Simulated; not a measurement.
```
! title: GeI2 (model cell, started as fluorite): phonons and vibrational spectra
! method: DFT PBEsol, scalar-relativistic, plane waves, PAW; PAW set soft_1
! program: unnamed code
! settings of one run: cutoff 420 eV, 12×12×12 k-mesh, 2×2×2 q-mesh, fixed occupations, PAW set soft 1
! cost: 6 runs, 22 min in all on 4 threads of Arm Neoverse V2, shared host (the runs of this entry)
! notes: The structure was built from a prototype and need not be the compound’s stable phase. In doubt: the program warns that the response may not be converged on this k-mesh (in some of the runs), which bears on the force constants and all frequencies. The program’s warnings: metallic iterate, phonon interpolation lacks quadrupole term and vibrations at or below zero. The program warns that the interpolation holds no quadrupole term, so branches close to Γ can be off in this crystal. Spin-orbit coupling is left out, which can matter for the heavy elements here. The PAW files were made for PBE and serve the other functionals too. [rest of the remark cut]
! space group after relaxation (within 0.01 Å): Fm-3m
! volume per atom: 33.7 Å³
! gap on the k-mesh: 0.620 eV
! highest optical mode at the zone centre (no LO-TO term): 95.0 cm⁻¹
! top of the zone-centre spectrum with the field: 124 cm⁻¹
! lowest optical zone-centre mode: -48.2 cm⁻¹
! lowest mode on the q mesh (acoustic modes at Γ apart): -72.4 cm⁻¹
! highest frequency on the path or at a solved wavevector: 125 cm⁻¹
! imaginary modes on the 2×2×2 q mesh: yes
CELL_PARAMETERS angstrom
0.00000 3.69613 3.69613
3.69613 0.00000 3.69613
3.69613 3.69613 0.00000
ATOMIC_POSITIONS crystal
Ge 0.00000 0.00000 0.00000
I 0.25000 0.25000 0.25000
I 0.75000 0.75000 0.75000
```

[Logs are printed without paths, hosts, clocks, repeated set-up lines and the standing remarks that a program may print on its own settings, such as how far it seeks lower states.]

[Hosts, paths, dates, database ids (printed as entryN), source tags and the programs' standing remarks are cut or masked in the printed files.]
